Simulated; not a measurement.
Entries from a set of simulations; values are calculated unless marked as measured.

### H-type WSSe bilayer (3R stacking) in a perpendicular field

The cell holds 6 atoms: 2 Se, 2 W and 2 S. Its edges and angles: a = 3.220 Å, b = 3.220 Å, c = 27.464 Å, α = 90.0°, β = 90.0°, γ = 120.0°. Regions: layer 1: 2H-WSSe, 3 atoms (1 Se, 1 W and 1 S); layer 2: 2H-WSSe, 3 atoms (1 Se, 1 W and 1 S). Vacuum lies along c.

```xyz
6
Lattice="3.2202 0.0000 0.0000 -1.6101 2.7888 0.0000 0.0000 0.0000 27.4644" Properties=species:S:1:pos:R:3
Se    0.0000    1.8592    9.0000
W     0.0000    0.0000   10.7183
S     0.0000    1.8592   12.2574
Se    1.6101    0.9296   15.2060
W     0.0000    1.8592   16.9222
S     1.6101    0.9296   18.4644
```

```
method                                     : plane-wave DFT, PBE-D3(BJ), built-in PAW (and 1 further level or step)
program                                    : unnamed code
settings of one run                        : cutoff 420 eV, 18×18×1 k-mesh, smearing width 0.02585 eV, 2 layers, stack H-type WSSe bilayer (3R stacking), PAW set soft 2
cost                                       : 12 runs, 5.9 min in all on 4 threads of Arm Neoverse V1, shared host (the runs of this entry)
notes                                      : The program’s warnings: xc potential rough in thin density. Semilocal functionals give gaps that are too small, and excitons are not included. Spin-orbit coupling is left out, which matters for the bands of elements this heavy.
gap without field                          : 1.06 eV
ionisation energy, upper face              : 5.62 eV
electron affinity, upper face              : 4.56 eV
step between the vacuum levels             : 1.30 eV
equivalent conductor thickness, atoms held : 10.7 Å
```

The induced dipole equals that of a perfect conductor 10.75 Å thick, while the outer atoms lie 9.46 Å apart; an out-of-plane ε follows only once a thickness t is chosen, by 1 − 1/ε = 10.75 Å / t. The two faces differ: the vacuum level above lies 1.30 eV higher than the one below.

[Logs are printed without paths, hosts, clocks, repeated set-up lines and the standing remarks that a program may print on its own settings, such as how far it seeks lower states.]

[Hosts, paths, dates, database ids (printed as entryN), source tags and the programs' standing remarks are cut or masked in the printed files.]

[Maps of the electrostatic potential energy from the program leave out the sawtooth potential of an applied field or a dipole correction, so their vacuum need not be flat; planar profiles and work functions include it.]
